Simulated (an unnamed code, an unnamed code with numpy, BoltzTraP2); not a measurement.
**NaLiH2 (invented, CuAu-ordered zincblende type): polar coupling, polarons and model mobilities**

Estimate the carrier mobilities of NaLiH2 (invented, CuAu-ordered zincblende type) from masses, dielectric constants, phonons and deformation potentials. The cell was relaxed beforehand at this level; its volume lies 11.9 % under that of the starting entry.

Method: DFT PBE, scalar-relativistic, plane waves, PAW, in the unnamed code.

### 1. Starting point

It takes space group P-4m2 (No. 115, tetragonal). The conventional cell has a = 3.373 Å, b = 3.373 Å, c = 4.764 Å, α = 90.00°, β = 90.00°, γ = 90.00°. Nearest to Li lie 4 H at 1.95 Å. Na has 4 H at 2.19 Å nearest. Nearest to H lie 2 Li at 1.95 Å and 2 Na at 2.19 Å. Farther neighbours are not listed.

### 2. Tighter thresholds

The runs that follow take small differences, which need a base closer to rest than an ordinary relaxation gives.

input.yaml reads:

```yaml
crystal:
  lattice:
    - [3.3731129512, 0.0, 0.0]
    - [0.0, 3.3731129512, 0.0]
    - [0.0, 0.0, 4.7639117055]
  atoms:
    - { symbol: Li, position: [0.0, 0.0, 0.0] }
    - { symbol: Na, position: [0.5, 0.5, 0.5] }
    - { symbol: H, position: [0.0, 0.5, 0.2052573455] }
    - { symbol: H, position: [0.5, 0.0, 0.7947426545] }
kpoints:
  mp_grid: { grid: [8, 8, 6] }
hamiltonian:
  xc: pbe
scf:
  occupations: { method: fixed }
output:
  forces: true
  stress: true
  eigenvalues: true
relax:
  adjacent_minimum: "off"
  f_tol: 0.001
  max_steps: 60
  cell: { stress_tol: 0.01 }
```

Started as:

```sh
dft run input.yaml --threads 2 --pin off --max-ram 5120MiB --backend cpu --events-out ev --progress --plain --runs-dir out
```

Numbers of over 12 decimals in the logs are rounded to 6 here.

What it wrote:

```text
Engine: dft, aarch64-unknown-linux-gnu
Pseudopotentials: kind: paw
Pseudopotential: Li, paw, valence charge 3, recommended cutoff 420 eV (normal), Li.paw
Pseudopotential: Na, paw, valence charge 9, recommended cutoff 420 eV (normal), Na.paw
Pseudopotential: H, paw, valence charge 1, recommended cutoff 420 eV (normal), H.paw
Functional definition: PBE
  parameter kappa = 0.804
[...]
F+E_penalty+E_count = -1723.76046747 eV   max|allowed force component| = 2.744e-4 eV/Å   (the final SCF, on the basis selected at the relaxed cell)
  cell:  # Å, volume = 54.1299 Å³
    - [3.373542, 0.0, 0]
    - [0.0, 3.373542, 0.0]
    - [0, 0.0, 4.756258]
  atoms:
    - { symbol: Li, position: [0, 0.0, 0] }
    - { symbol: Na, position: [0.5, 0.5, 0.5] }
    - { symbol: H, position: [0, 0.5, 0.205150] }
    - { symbol: H, position: [0.5, 0.0, 0.794850] }
[key lines of the parts left out:]
SCF converged after 5 iterations
Free energy (F): -1723.760467 eV
Fermi energy:    -0.514564 eV
P = ⅓ Tr σ = -0.0003 GPa (-0.003 kbar)
```

Run time: 9.4 s. Hardware: 2 threads of Arm Neoverse V2, shared host; peak memory 0.34 GiB.

Step by step:

```tsv
step	energy less that of the first step (eV)	largest force component (eV/Å)	pressure (GPa)	volume (Å³)
1	0.0000	0.0000	-0.03	54.20
2	0.0000	0.0012	0.00	54.14
3	0.0000	0.0017	0.00	54.12
4	0.0000	0.0002	0.00	54.12
5	0.0000	0.0002	0.00	54.13
6	0.0000	0.0003	0.00	54.13
7*	0.0000	0.0003	0.00	54.13
```

Relaxation steps marked * repeat the geometry before them on a plane-wave basis chosen anew for their cell, so energy and pressure can jump there.

The run keeps the 8 symmetry operations that it works with, so distortions that break them were not tested.

```tsv
conventional cell, symmetrised	before	after	change
a (Å)	3.373	3.374	+0.0 %
b (Å)	3.373	3.374	+0.0 %
c (Å)	4.764	4.756	-0.2 %
volume (Å³/atom)	13.55	13.53	-0.1 %
```

The relaxed structure:

```xyz
4
Lattice="3.3735 0.0000 0.0000 0.0000 3.3735 0.0000 0.0000 0.0000 4.7563" Properties=species:S:1:pos:R:3 pbc="T T T"
Li    0.0000    0.0000    0.0000
Na    1.6868    1.6868    2.3781
H     0.0000    1.6868    0.9757
H     1.6868    0.0000    3.7805
```

Numbers from this step:

| Quantity | Value |
| --- | --- |
| free energy | -1723.7605 eV |
| pressure | -2.85e-4 GPa |
| energy per atom | -430.9401 eV |
| volume per atom | 13.53 Å³ |
| VBM k | 0.25, 0.25, 0 |
| CBM k | 0, -0.5, -0.5 |
| gap on the ground-state mesh | 3.617 eV |
| direct gap on the ground-state mesh | 4.368 eV |

The cell shrank by 0.1 % in volume.

### 3. Curvature at the band edges

Central differences along 13 directions give the curvature at each extremum. Two step lengths are used, which the caption names.

input.yaml reads:

```yaml
crystal:
  lattice:
    - [3.373541959, 0.0, 0.0]
    - [0.0, 3.373541959, 0.0]
    - [0.0, 0.0, 4.7562576046]
  atoms:
    - { symbol: Li, position: [0.0, 0.0, 0.0] }
    - { symbol: Na, position: [0.5, 0.5, 0.5] }
    - { symbol: H, position: [0.0, 0.5, 0.2051501329] }
    - { symbol: H, position: [0.5, 0.0, 0.7948498671] }
kpoints:
  mp_grid: { grid: [8, 8, 6] }
hamiltonian:
  xc: pbe
scf:
  occupations: { method: gaussian, width: 0.01 }
  n_extra_bands: 10
output:
  eigenvalues: true
  eigenstates:
    kpoints:
      - [0.0, 0.451656008, -0.5]
      - [0.004295327, 0.451656008, -0.5]
      - [0.0, 0.455951335, -0.5]
      - [0.0, 0.451656008, -0.493944145]
      - [0.003037255, 0.454693263, -0.5]
      - [0.003037255, 0.448618753, -0.5]
      - [0.003037255, 0.451656008, -0.495717864]
      - [0.003037255, 0.451656008, -0.504282136]
      [... 151 more points cut here ...]
checkpoint:
  read: start.run
  write: ck
  compress: false
  write_wavefunctions: false
  write_every: 100000
```

What it wrote:

```text
Warning: checkpoint.read: basis.xc_grid differs: saved 2, current 1 (points along each axis for each point of the dense box; where the key is left out runs that use forces, runs that use the stress, dielectric runs by a finite field, finite-displacement phonons, runs of phonons.displacement_patterns under a GGA or a meta-GGA, phonons by method: dfpt, dielectric runs by the response, runs on support functions, runs on [...]
[...]
--- Band table (eV; the first three rows and the last of 60) ---
  k-point 0: bands = [... 3 lower, -22.4226, -22.4077, -3.8013, -0.5813, 4.9802, 7.6410, 9.2101, 9.2101, ... 6 higher]
  k-point 1: bands = [... 3 lower, -22.4226, -22.4081, -3.6578, -0.9363, 5.2121, 8.1871, 9.3162, 9.3162, ... 6 higher]
  k-point 2: bands = [... 3 lower, -22.4225, -22.4090, -3.2413, -1.7135, 5.6761, 8.5363, 9.5756, 9.5756, ... 6 higher]
  k-point 59: bands = [... 3 lower, -22.4729, -22.3938, -0.6501, -0.6501, 5.0691, 5.8889, 5.8889, 6.4184, ... 6 higher]
[key lines of the parts left out:]
SCF converged after 2 iterations
Free energy (F): -1723.760446 eV
Fermi energy:    1.293775 eV
```

The job ended after 4.5 s (2 threads; peak memory 0.33 GiB; 8.7 s of CPU time).

This step gave:

* free energy: -1723.7604 eV
* gap: 3.576 eV
* least direct gap at the extrema: 4.363 eV

Principal masses from central differences at 0.008 and 0.03 1/Å; none where several bands meet, where no mass tensor could be fitted or where the gap at the point is too small for a parabola. Band extrema:

```tsv
band	point	k1	k2	k3	valleys in the zone	degeneracy	E - E_VBM (eV)	direct gap there (eV)	m1 (m_e)	m2 (m_e)	m3 (m_e)	DOS mass of one valley (m_e)	conductivity mass (m_e)	non-parabolicity (1/eV)
conduction	(0,0.45,-0.5)	0	0.4517	-0.5	4	1	3.576	4.363	0.543	0.819	1.46	0.866	0.801	-
valence	Γ-M 0.40	0.2001	0.2001	0	4	1	0	5.906	0.873	2.11	4.07	1.95	1.61	-
valence	A	-0.5	-0.5	-0.5	1	2	-0.1529	5.719	-	-	-	-	-	-
```

The refined gap is 3.576 eV, 41 meV under the value on the ground-state mesh, which misses an extremum.

### 4. Deformation potentials

Levels of different cells share no zero. Differences between bands need none; single edges are taken against the potential at the nuclei and a deep semicore band.

This step: DFT PBE, scalar-relativistic, plane waves, PAW (unnamed code with numpy post-processing).

Numbers from this step:

```
modulus for uniform scaling (Voigt)     : 21.2 GPa
conduction volume potential             : 0.61 eV, from the deepest semicore band
valence volume potential                : 1.11 eV, from the deepest semicore band
longitudinal constants                  : 39.9, 39.9, 26.2 GPa, along x, y and z of the run's Cartesian frame, ions relaxed
effective acoustic potentials           : 1.95, 1.13 eV, electrons and holes, as the scattering model takes them: the volume part, with a shear part where a uniaxial potential or b and d were obtained; below cubic symmetry the r.m.s. over the strain directions that were run, each counted once
bulk modulus                            : 21.2 GPa
volume deformation potential of the gap : -0.499 eV, dE_gap/dlnV
pressure coefficient of the gap         : 21.2 meV/GPa
```

Central differences at +-0.005; hydro per unit volume strain; mean over a degenerate set; potential at the nuclei: smooth potential under a Gaussian of 0.2 Å, mean over atoms; neither reference gives absolute potentials. Deformation, by row:

```tsv
strain	band	point	kx (Å⁻¹)	ky (Å⁻¹)	kz (Å⁻¹)	dE/d(strain), from the electrostatic potential at the nuclei (eV)	the same from the deepest semicore band (eV)	lowest branch less the mean (eV)	highest branch less the mean (eV)
hydro	conduction	(0,0.45,-0.5)	0	-0.841	-0.661	0.473	0.61	-	-
hydro	valence	Γ-M 0.40	-0.373	-0.373	0	0.972	1.11	-	-
xx	conduction	(0,0.45,-0.5)	0	-0.841	-0.661	2.299	2.056	-	-
xx	conduction	(0,0.45,-0.5)	-0.841	0	-0.661	-1.823	-2.065	-	-
xx	valence	Γ-M 0.40	-0.373	-0.373	0	1.84	1.597	-	-
zz	conduction	(0,0.45,-0.5)	0	-0.841	-0.661	0.946	1.829	-	-
zz	valence	Γ-M 0.40	-0.373	-0.373	0	-0.768	0.115	-	-
```

One per cent more volume, by uniform scaling, moves the gap of 3.58 eV by -5 meV.

### 5. Zone-centre phonons and dielectric response

Polar scattering is set by the two dielectric constants and the longitudinal optical modes, which linear response at the zone centre gives.

This step: DFT PBE, scalar-relativistic, plane waves, PAW (unnamed code).

input.yaml, the sections that differ from step 3:

```yaml
scf:
  occupations: { method: fixed }
output:
  eigenvalues: true
phonons:
  method: dfpt
  dielectric: true
  rigid_motions: translations
# crystal, kpoints, hamiltonian: as in step 3
# checkpoint: removed
```

What it wrote:

```text
[...]
Crystal: 4 atoms, lattice volume = 54.130 Å³
Basis set: ecut = 420 eV, 1055 PW (Γ), exchange–correlation on 48×48×64 points (8 copies of the dense FFT grid, shifted against one another)
Bands: 11, of which v1, the nominal top of the filled ones, is band 7 counted from 1 (6 counted from 0)
Symmetry: 8 space group operations
k-points: 196 of 384 (irreducible under 1 space group operation, time reversal used)
[...]
optical modes at Γ + LO–TO along q̂ = [1.0000, 0.0000, 0.0000]:
      ω (cm⁻¹)  modes    IR ((D/Å)²/amu)
[...]
optical modes at Γ + LO–TO along q̂ = [0.0000, 1.0000, 0.0000]:
      ω (cm⁻¹)  modes    IR ((D/Å)²/amu)
[...]
optical modes at Γ + LO–TO along q̂ = [0.0000, 0.0000, 1.0000]:
      ω (cm⁻¹)  modes    IR ((D/Å)²/amu)
[...]
659.16      2            75.8888
        806.18      2             4.7138
        922.26      1             0.0000
       1000.46      1            36.7519
[key lines of the parts left out:]
SCF converged after 7 iterations
Free energy (F): -1723.760467 eV
Fermi energy:    -0.514565 eV
```

Elapsed: 33 s, on 2 threads; peak memory 0.64 GiB; 65 s of CPU time.

Numbers from this step:

```yaml
free_energy: -1723.7605 eV
vbm_k: 0.25, -0.25, 0
point_group: -42m
```

ε∞:

```
2.98 0.00 0.00
0.00 2.98 0.00
0.00 0.00 2.96
```

ε₀ (ions relaxed, fixed cell):

```
6.84 0.00 0.00
0.00 6.84 0.00
0.00 0.00 6.02
```

Born charge (rows field, columns displacement) (e), principal values of the symmetric part by kind of site:

```tsv
atom	atoms with these values	low	middle	high	mean
Li1	1	0.71	0.88	0.88	0.82
Na2	1	0.91	0.91	1.02	0.95
H3	2	-0.99	-0.86	-0.80	-0.89
```

In full for Na2:

```
0.91 0.00 0.00
0.00 0.91 0.00
0.00 0.00 1.02
```

Transverse modes. Lines of the infrared spectrum (strongest = 100):

```tsv
position (cm⁻¹)	label	IR intensity ((D/A)^2/amu), degenerate modes summed, relative
209	E	0.8
316	B2	1.0
659	E	100
717	B2	48
806	E	6.2
922	A1	0.0
```

No LO-TO term; unit eigenvectors of the mass-weighted matrix. Modes at Γ, with each element's share of the kinetic energy:

```tsv
mode	frequency (cm⁻¹)	symmetry	Li %	Na %	H %
1	0.0	-	22	72	6
2	0.0	-	22	72	6
3	0.0	-	22	72	6
4	208.8	E	67	26	7
5	208.8	E	67	26	7
6	315.7	B2	67	27	6
7	659.2	E	11	1	88
8	659.2	E	11	1	88
9	717.0	B2	11	1	88
10	806.2	E	0	1	99
11	806.2	E	0	1	99
12	922.3	A1	0	0	100
```

Displacements in mode 5 (208.8 cm⁻¹), the largest set to 1:
```
Li1  0.00  1.00  0.00
Na2  0.00 -0.34  0.00
H3   0.00  0.81  0.00
H4   0.00  0.16  0.00
```

Displacements in mode 8 (659.2 cm⁻¹), the largest set to 1:
```
Li1  0.00 -0.15  0.00
Na2  0.00 -0.02  0.00
H3   0.00  1.00  0.00
H4   0.00  0.46  0.00
```

The ions raise the dielectric constant from 2.98 to 6.57, as means over the axes. At Γ itself the modes leave out the LO-TO term; with it the longitudinal polar modes lie above their transverse partners.

### 6. Models fed with these numbers

The masses and dielectric data now enter closed formulas: Feynman's polaron for polar coupling, and, with the potentials and the stiffness, relaxation times for acoustic, polar and impurity scattering.

This step: DFT PBE, scalar-relativistic, plane waves, PAW (unnamed code with numpy post-processing).

Numbers from this step:

```
Fröhlich estimate of the gap shift : -550 meV, zero-point, weak-coupling estimate
```

Parabolic valleys; elastic rates added, polar scattering with in-scattering (Rode's ladder). Electrons at 300 K, model:

```tsv
n = N_ionised (cm^-3)	mobility (cm²/Vs)	|S| (uV/K)	conductivity (S/cm)	power factor (uW/cm K²)
1.00e15	264	1161	0.0423	0.057
1.00e16	249	967	0.399	0.373
1.00e17	196	782	3.13	1.92
1.00e18	103	602	16.6	6.02
1.00e19	48.2	402	77.2	12.5
1.00e20	42	184	673	22.7
```

Parabolic valleys; elastic rates added, polar scattering with in-scattering (Rode's ladder). Holes at 300 K, model:

```tsv
n = N_ionised (cm^-3)	mobility (cm²/Vs)	|S| (uV/K)	conductivity (S/cm)	power factor (uW/cm K²)
1.00e15	95.8	1267	0.0153	0.0247
1.00e16	92.8	1072	0.149	0.171
1.00e17	79.1	883	1.27	0.988
1.00e18	47.6	704	7.63	3.77
1.00e19	20.6	513	32.9	8.67
1.00e20	15	291	241	20.4
```

Isotropic Froehlich model, one effective LO mode; binding, v, w, mass and radius near 0 K, while the mobility takes v and w at 300 K. Polarons, by row:

```tsv
carrier	Froehlich alpha	alpha hw (meV)	Feynman binding energy (meV)	v	w	model mass v²/w² (band masses)	radius (Å)	Hellwarth mobility at 300 K (cm²/Vs)
electron	1.81	220	226	3.17	2.7	1.38	11.2	67
hole	2.72	330	345	3.32	2.55	1.7	5.94	17.6
```

300 K, model. Table of mobility by carriers; values in cm²/Vs:

```tsv
carriers (cm^-3)	electron, mobility	hole, mobility
1.0e15	264	95.8
1.0e16	249	92.8
1.0e17	196	79.1
1.0e18	103	47.6
1.0e19	48.2	20.6
1.0e20	42	15
```

Models at n = N_ionised = 1e16 cm^-3; no intervalley or optical deformation scattering. Table of electron mobility by temperature; values in cm²/Vs:

```tsv
temperature (K)	Hellwarth polaron	acoustic	polar optical	impurity	total
100	3.0e5	4570	4.7e6	2890	1330
150	3970	2490	44600	4640	1160
200	493	1610	4380	6560	801
300	67	879	410	10800	249
400	26	571	117	15500	92.2
500	15	408	52.6	20600	45.2
700	8.25	247	20.1	31700	18.3
```

Models at n = N_ionised = 1e16 cm^-3; no intervalley or optical deformation scattering. Hole mobility against temperature; values in cm²/Vs:

```tsv
temperature (K)	Hellwarth polaron	acoustic	polar optical	impurity	total
100	78800	2000	1.5e6	1880	714
150	1050	1090	14800	3080	577
200	130	708	1450	4390	358
300	17.6	385	136	7320	92.8
400	6.81	250	38.7	10600	32.3
500	3.94	179	17.4	14100	15.5
700	2.17	108	6.66	21800	6.21
```

Formulas: α = (e²/4πε₀ħ)(1/ε∞ − 1/ε₀)√(m/2ħω) with the density-of-states mass of one valley; Feynman's variational v and w at temperature (Ōsaka), with Hellwarth's mobility on the conductivity mass; acoustic rate ∝ D² kT g(E)/C; Brooks–Herring impurities; elastic rates added at each energy, and the polar term solved with its in-scattering on Rode's ladder of energies E ± ħω; hydrogenic level 13.6 eV · m/ε₀² on the conductivity mass. The relaxation-time rows were computed again from the same inputs, since a first pass had left out the in-scattering and read low.

The models took:

| Item | Value |
| --- | --- |
| masses from | DFT PBE, scalar-relativistic, plane waves, PAW  |
| coupling from | DFT PBE, scalar-relativistic, plane waves, PAW  |
| ε∞ | 2.977  |
| ε static | 6.566  |
| LO energy | 121.2 meV, effective (Hellwarth-Biaggio B) |
| longitudinal modulus | 35.3 GPa |
| potential reference | deepest semicore band  |
| electron DOS mass | 0.866 m_e, one valley and band |
| electron conductivity mass | 0.801 m_e |
| electron valleys or bands | 4  |
| electron deformation potential | 1.95 eV (0.5 at least) |
| hole DOS mass | 1.95 m_e, one valley and band |
| hole conductivity mass | 1.61 m_e |
| hole valleys or bands | 4  |
| hole deformation potential | 1.13 eV (0.5 at least) |

### 7. What came out

```json
{"electron polaron": "α = 1.81, binding 226 meV, Hellwarth mobility (polar modes) 67 cm²/Vs at 300 K", "hole polaron": "α = 2.72, binding 345 meV, Hellwarth mobility (polar modes) 17.6 cm²/Vs at 300 K", "electron mobility, model, 300 K, 1e17 cm⁻³": "196 cm²/Vs", "hole mobility, model, 300 K, 1e17 cm⁻³": "79.1 cm²/Vs", "Fröhlich estimate of the gap shift": "-550 meV, zero-point, weak-coupling estimate"}
```

In words: The relaxation-time mobilities include in-scattering, computed again from the inputs after a first pass without it. Both carriers couple with intermediate strength, and form large polarons of raised mass. The continuum model cannot tell whether a carrier traps itself on a few atoms, as holes do in many halides and oxides. Two models stand side by side: the polaron model dresses the carrier and counts polar modes alone, while the relaxation-time model keeps the bare mass and adds acoustic and impurity scattering, so their mobilities need not agree. Hellwarth's formula also reads low where kT is well under the phonon energy, by about 3kT/2ħω. For electrons at 300 K and 1e16 cm⁻³ the polar optical scattering limits the model's mobility. For holes at 300 K and 1e16 cm⁻³ the polar optical scattering limits the model's mobility. The pressure coefficient in the table follows from the strain along each axis, since pressure strains this cell unevenly. The masses differ strongly by direction, which one averaged mobility hides. These are closed-form models on parabolic, isotropic bands, good for trends. They leave out intervalley, optical deformation and piezoelectric scattering, so where polar coupling is weak the mobilities can be several times too high, for holes up to ten times. Semilocal functionals usually give gaps that are too small, and light masses that are too light along with them. The structure was built on a prototype and is not known to exist; its stability against other structures was not tested. Below cubic symmetry pressure strains the axes unequally, so the pressure coefficient is built from the potentials along the axes and differs from −a/B.

[Launcher and loader lines and one remark on files are left out of these logs.]

[Logs are printed without paths, hosts, clocks, repeated set-up lines and the standing remarks that a program may print on its own settings, such as how far it seeks lower states.]

[Hosts, paths, dates, database ids (printed as entryN), source tags and the programs' standing remarks are cut or masked in the printed files.]
